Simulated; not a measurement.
**Debugging a many-body input for MoS2 (2H monolayer)**

What is wrong with this input for MoS2 (2H monolayer)?

Method: G0W0 on PBEsol, plane waves, PAW.

## (1) Starting point

The cell holds 3 atoms: 1 Mo and 2 S. Cell: a = 3.117 Å, b = 3.117 Å, c = 29.500 Å, α = 90.0°, β = 90.0°, γ = 120.0°. Vacuum lies along c.

The structure was relaxed with PBEsol-D3(BJ). The runs that relaxed it are not among those shown. The default PAW set here is soft_2. Its files were made with PBE. The Coulomb interaction is cut off across the vacuum.

## (2) First try

File input.yaml:

```yaml
crystal:
  lattice:
    - [3.1166866135, 0.0, 0.0]
    - [-1.5583433068, 2.699129783, 0.0]
    - [0.0, 0.0, 29.5]
  atoms:
    - { symbol: Mo, position: [0.3333333333, 0.6666666667, 0.5] }
    - { symbol: S, position: [0.6666666667, 0.3333333333, 0.553028552] }
    - { symbol: S, position: [0.6666666667, 0.3333333333, 0.446971448] }
  periodic: [true, true, false]
kpoints:
  mp_grid: { grid: [3, 3, 1] }
hamiltonian:
  xc: pbesol
scf:
  occupations: { method: fermi_dirac, width: 1.0 }
gw:
  n_empty_bands: 261
  ecut_chi: 60
  qp_bands: [v2, c2]
  qp_kpoints: band_edges
  screening: { model: contour_deformation }
```

Started as:

```console
> dft run input.yaml --threads 4 --pin off --max-ram 17510MiB --backend cpu --events-out ev --progress --plain --runs-dir out
```

Numbers of over 12 decimals in the logs are rounded to 6 here.

What it wrote:

```text
band count auto-derived: 46 (N_el = 26.0; filled up to band 13; 17 by the electrons, moments and atoms)
Engine: dft, aarch64-unknown-linux-gnu
Pseudopotentials: kind: paw
Pseudopotential: Mo, paw, valence charge 14, recommended cutoff 420 eV (normal), Mo.paw
Pseudopotential: S, paw, valence charge 6, recommended cutoff 420 eV (normal), S.paw
Functional definition: PBEsol
  exchange = pbesol_x
  correlation = pbesol_c
Crystal: 3 atoms, lattice volume = 248.164 Å³
Basis set: ecut = 420 eV, 4803 PW (Γ)
Bands: 46, of which v1, the nominal top of the filled ones, is band 13 counted from 1 (12 counted from 0)
Symmetry: 12 space group operations
Space group: P-6m2 (ITA 187), of the structure as read, at distance tolerance 6.3e-5 Å
k-points: 3 of 9 (time reversal used)
Non-local potential: Mo, projectors of the file, l = 0: 3, l = 1: 2, l = 2: 2, l = 3: 1
Non-local potential: S, projectors of the file, l = 0: 2, l = 1: 2, l = 2: 2
PAW form: soft (Blöchl's): semilocal exchange-correlation on the pseudo side does not see the compensation charge
PAW frozen core: Mo, regenerated for the run's functional, and the local potential with it (the file was generated under x = pbe(κ = 0.804, μ = 0.219515), c = pbe(β = 0.066725))
PAW frozen core: S, regenerated for the run's functional, and the local potential with it (the file was generated under x = pbe(κ = 0.804, μ = 0.219515), c = pbe(β = 0.066725))
PAW one-centre angular grid: Mo, 590 points (default); XC on 64 Gauss nodes
PAW one-centre angular grid: S, 110 points (default); XC on 64 Gauss nodes
Initial density: superposition of atomic densities (neutral atoms: chi_scale 0, normalization atom), corrected by the library's trained network
Initial wavefunctions: pseudopotential atomic-orbital guess
Functional: x = pbesol(κ = 0.804, μ = 0.123457), c = pbesol(β = 0.046)
SCF iter   1: F=—  HF=-6671.978572 eV  |F-HF|=—  |Δ(HF+E_count)|=         —  Δρ=1.00e-2  dr2=4.90e-1  ethr=1.77e-3  ⟨swp⟩=16.3  Hψ=1189  notcnv=0
preconditioner: auto → LDOS  [metal: Δε(μ)=1.896 eV  Ē_g=17.012 eV  σ=1.000 eV  W_gap=0.44  n_scr=16 (ndim 8)  ℏωp=10.0 eV  f_vac=0.761  D(μ)=1.42/eV (n_scr^D=8)  β→1.0]
SCF iter   2: F=—  HF=-6671.924370 eV  |F-HF|=—  |Δ(HF+E_count)|=   5.42e-2  Δρ=3.56e-3  dr2=5.65e-2  ethr=1.77e-3  ⟨swp⟩=1.0  Hψ=162  notcnv=0
SCF iter   3: F=—  HF=-6671.920969 eV  |F-HF|=—  |Δ(HF+E_count)|=   3.40e-3  Δρ=3.67e-4  dr2=1.58e-4  ethr=2.17e-4  ⟨swp⟩=1.3  Hψ=175  notcnv=0
SCF iter   4: F=—  HF=-6671.921484 eV  |F-HF|=—  |Δ(HF+E_count)|=   5.15e-4  Δρ=1.06e-4  dr2=1.22e-5  ethr=6.07e-7  ⟨swp⟩=4.7  Hψ=349  notcnv=0
SCF iter   5: F=—  HF=-6671.921487 eV  |F-HF|=—  |Δ(HF+E_count)|=   3.61e-6  Δρ=3.73e-5  dr2=4.29e-6  ethr=4.69e-8  ⟨swp⟩=4.7  Hψ=302  notcnv=0
SCF iter   6: F=—  HF=-6671.921486 eV  |F-HF|=—  |Δ(HF+E_count)|=   1.27e-6  Δρ=1.19e-5  dr2=3.26e-7  ethr=1.65e-8  ⟨swp⟩=3.3  Hψ=209  notcnv=0
SCF iter   7: F=-6671.921486 eV  HF=-6671.921486 eV  |F-HF|=3.00e-10  |Δ(HF+E_count)|=   1.26e-7  Δρ=1.40e-6  dr2=5.58e-9  ethr=3.85e-10  ⟨swp⟩=16.0  Hψ=959  notcnv=0
Error: refused after 7 iterations: slab_electrons_in_vacuum = 1.50e-4 (threshold 1.00e-6); electrons that its smearing lays highest leave the slab for the vacuum on both its sides, from a quarter of the vector that does not repeat out to the cut: the least energy of a wave there at their k-point stands 6.4 eV under their level, and 1.50e-4 e/Å² of theirs stand a quarter out or further, so that the energy and levels can hang on that vector's length. Under a cutoff below the recommended one the basis itself can leave a density there or draw electrons out: first raise basis.ecutwfc. Narrow scf.occupations.width, or fill by another scf.occupations.method. [rest of the remark cut]
```

Run time: 1.5 s. Hardware: 4 threads of Arm Neoverse V1, shared host; peak memory 0.43 GiB.

**Diagnosis.**

Residual by cycle:

cycle, log10 residual and a bar from the least value:
```
        1       -0.3 ##############################
        2       -1.2 ##########################
        3       -3.8 #################
        4       -4.9 #############
        5       -5.4 ###########
        6       -6.5 #######
        7       -8.3
```

The run ended with an error.

After 7 cycles the residual stands at 5.6e-9.

The program's message: “Error: refused after 7 iterations: slab_electrons_in_vacuum = 1.50e-4 (threshold 1.00e-6); electrons that its smearing lays highest leave the slab for the vacuum on both its sides, from a quarter of t …”

The fault: smeared occupations of electronvolts. A wide smearing fills conduction states and empties valence ones, so the start is no longer the insulator.

## (3) A better input

Now the one-shot GW correction: screening in the RPA, then the self-energy of the levels asked for.

input.yaml, the sections that differ from step 2:

```yaml
kpoints:
  mp_grid: { grid: [6, 6, 1] }
scf:
  occupations: { method: fixed }
  convergence: { dr2_threshold: 1.0e-10 }
gw:
  n_empty_bands: 229
  ecut_chi: 55.0
  qp_bands: [v2, c2]
  qp_kpoints: band_edges
  screening: { model: contour_deformation }
# crystal, hamiltonian: as in step 2
```

What it wrote:

```text
[...]
Crystal: 3 atoms, lattice volume = 248.164 Å³
Basis set: ecut = 420 eV, 4803 PW (Γ)
Bands: 17, of which v1, the nominal top of the filled ones, is band 13 counted from 1 (12 counted from 0)
[... 1 set-up line as in the run before ...]
[...]
k-points: 7 of 36 (time reversal used)
[...]
SCF iter   1: F=—  HF=-6670.132213 eV  |F-HF|=—  |Δ(HF+E_count)|=         —  Δρ=3.44e-3  dr2=3.97e-2  ethr=1.77e-3  ⟨swp⟩=8.0  Hψ=844  notcnv=0  defer=13
[...]
SCF iter  10: F=-6670.135347 eV  HF=-6670.135347 eV  |F-HF|=4.91e-11  |Δ(HF+E_count)|=  6.64e-11  Δρ=3.29e-8  dr2=2.40e-12  ethr=1.00e-12  ⟨swp⟩=9.1  Hψ=673  notcnv=0
SCF 1 converged in 10 iterations: F = -6670.135347 eV  dr2 = 2.40e-12
[...]
NSCF: frozen V_eff on 7 k-points
G₀W₀ screening: q 1/7
[... further progress lines ...]
SCF converged after 10 iterations
Free energy (F): -6670.135347 eV
[...]
0    12     -7.3515   -20.3580     1.6781   -18.8489  0.7261    -7.1831    -7.1825  root
     0    13     -6.1013   -18.5107     1.0901   -17.5138  0.7272    -6.0082    -6.0080  root
     0    14     -2.9834   -13.6758    -3.8460   -18.4668  0.7277    -2.0084    -2.0383  root
     0    15     -2.9834   -13.6758    -3.8460   -18.4668  0.7277    -2.0084    -2.0383  root
     1    12     -7.0229   -18.1729     2.2939   -15.6723  0.7289    -7.2307    -7.2296  root
     1    13     -6.3335   -19.1616     1.2562   -18.0301  0.7238    -6.2091    -6.2087  root
     1    14     -3.5846   -13.0937    -3.6274   -17.5544  0.7289    -2.7292    -2.7513  root
     1    15     -3.2086   -13.7675    -4.0165   -18.7708  0.7349    -2.1902    -2.2218  root
[...]
6    12     -8.1753   -19.9670     2.9311   -16.9114  0.6935    -8.3005    -8.2998  root
     6    13     -5.9336   -19.3150     0.6924   -18.8714  0.7284    -5.6859    -5.6848  root
     6    14     -4.0386   -16.0709    -3.5855   -20.6787  0.7262    -2.9849    -3.0163  root
     6    15     -2.9294   -12.5293    -4.1983   -17.6778  0.7309    -1.9478    -1.9791  root
[key lines of the parts left out:]
Fermi energy:    -5.933591 eV
```

Elapsed: 52 s, on 4 threads; peak memory 1.7 GiB; 3.3 min of CPU time.

Numbers from this step:

```
bands summed                                 : 242
plane waves in the screening matrix          : 209
q-points in the mesh                         : 36
G0W0 gap on the mesh                         : 2.527 eV
k of the valence top                         : 0.3333, 0.3333, 0
k of the conduction bottom                   : 0.1667, 0.1667, 0
starting gap on the mesh                     : 1.895 eV
Z at the valence top                         : 0.7284
Z at the conduction bottom                   : 0.7336
least direct G0W0 gap on the computed points : 2.668 eV
```

The gap on the mesh goes from 1.89 eV to 2.53 eV, a correction of +0.63 eV, though a band edge has moved to another state.

## (4) Results

```json
{
 "first try": "crashed after 1.5 s",
 "better run": "G0W0 gap on the mesh 2.53 eV (6×6×1 mesh, 229 empty bands, screening to 55 eV)"
}
```

In words: The second run differs in: mesh, empty bands, screening cutoff (eV) and smearing (eV). Bands and cutoff are finite, so the gap is not at the basis limit. The miss can reach some tenths of an eV and take either sign; the mesh is an error of its own. The mesh in the plane is coarse for a sheet; gap and any exciton binding can still move on denser ones. The many-body steps are scalar-relativistic: spin-orbit coupling is not in them.

[Paths, hosts, dates, memory and timing lines, banners, echoed tables and standing remarks are left out of the program output.]

[Logs are printed without paths, hosts, clocks, repeated set-up lines and the standing remarks that a program may print on its own settings, such as how far it seeks lower states.]

[Runs of the session that timed out or met a known fault of the program may be left out.]

[Cells called generated may have been cut or substituted from an entry of the Crystallography Open Database or the Materials Project.]

[Hosts, paths, dates, database ids (printed as entryN), source tags and the programs' standing remarks are cut or masked in the printed files.]
